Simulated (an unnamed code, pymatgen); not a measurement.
## From a powder pattern to the unit cell

The list is the powder pattern of one crystalline phase, taken with neutrons of λ = 1.622 Å. It contains Pt, Sn and Sc. Its calculated density is 10.37 g/cm³.

The pattern is calculated, not measured: kinematic powder neutron diffraction, constant wavelength, bound coherent scattering lengths of natural elements, Lorentz factor 1/(sin² θ cos θ), nuclear scattering alone (pymatgen; no thermal factor). Listed are lines of intensity 1 or more between 0° and 80°.

```
2θ (°)      I
17.418    4.7
22.616    2.8
29.643    2.1
33.758   47.8
34.586  100.0
35.255    8.9
42.417   67.8
46.179    3.0
46.708   22.3
48.597    1.4
49.610   23.4
55.274   40.4
56.300   15.8
61.542   36.8
62.841   37.4
64.491    1.8
67.279   29.3
70.999    1.4
72.067   13.8
72.555   59.8
72.956   10.9
74.552   14.2
```

Find the lattice, the cell and the symmetry.

A cell with tetragonal axes accounts for every line: 1/d² = (h² + k²)/a² + l²/c². Least squares over the listed lines gives 1/a² = 0.049745 and 1/c² = 0.008714 Å⁻².

| 2θ (°) | 1/d² obs | hkl | 1/d² calc |
| --- | --- | --- | --- |
| 17.418 | 0.03486 | 002 | 0.03486 |
| 22.616 | 0.05846 | 101 | 0.05846 |
| 29.643 | 0.09949 | 110 | 0.09949 |
| 33.758 | 0.12818 | 103 | 0.12817 |
| 34.586 | 0.13435 | 112 | 0.13435 |
| 35.255 | 0.13943 | 004 | 0.13943 |
| 42.417 | 0.19898 | 200 | 0.19898 |
| 46.179 | 0.23383 | 202 | 0.23384 |
| 46.708 | 0.23892 | 114 | 0.23892 |
| 48.597 | 0.25744 | 211 | 0.25744 |
| 49.610 | 0.26760 | 105 | 0.26760 |
| 55.274 | 0.32715 | 213 | 0.32715 |
| 56.300 | 0.33841 | 204 | 0.33841 |
| 61.542 | 0.39795 | 220 | 0.39796 |
| 62.841 | 0.41320 | 116 | 0.41320 |
| 64.491 | 0.43282 | 222 | 0.43281 |
| 67.279 | 0.46658 | 215 | 0.46658 |
| 70.999 | 0.51269 | 206 | 0.51269 |
| 72.067 | 0.52613 | 303 | 0.52613 |
| 72.555 | 0.53230 | 312 | 0.53230 |
| 72.956 | 0.53738 | 224 | 0.53738 |
| 74.552 | 0.55771 | 008 | 0.55771 |

Cell: a = 4.4836 Å, c = 10.7124 Å; volume 215.3 Å³.

All indices obey h+k+l=2n, so the lattice is body-centred (I). The space group sets no further condition on zones or rows. Absences alone leave I4, I-4, I4/m, I422, I4mm, I-4m2, I-42m and I4/mmm; intensities must choose among them.

The cell's mass is ρV/1.6605 = 1345 u, which 2 × ScSn2Pt2 (672.54 u each) matches.

The structure behind the pattern is ScSn₂Pt₂ in I4/mmm (no. 139):

| site | atom | x | y | z |
| --- | --- | --- | --- | --- |
| 4d | Pt | 0 | 1/2 | 1/4 |
| 4e | Sn | 0 | 0 | 0.3743 |
| 2a | Sc | 0 | 0 | 0 |

A made-up structure: cell and coordinates come from a r2SCAN relaxation of a made-up starting structure.

Measured cost of the runs behind these results (ScSn2Pt2), all on 4 threads of Intel Xeon Platinum 8559C (Emerald Rapids), shared host:

| program | run | level | atoms | k-mesh | cutoff | wall time |
| --- | --- | --- | --- | --- | --- | --- |
| pymatgen | neutron powder pattern | – | – | – | – | 1.1 s |
| unnamed code | cell relaxation | r2SCAN | 5 | 9×9×9 | 500 eV | 42 s |

[Logs are printed without paths, hosts, clocks, repeated set-up lines and the standing remarks that a program may print on its own settings, such as how far it seeks lower states.]

[A formula made up here can match a known compound.]
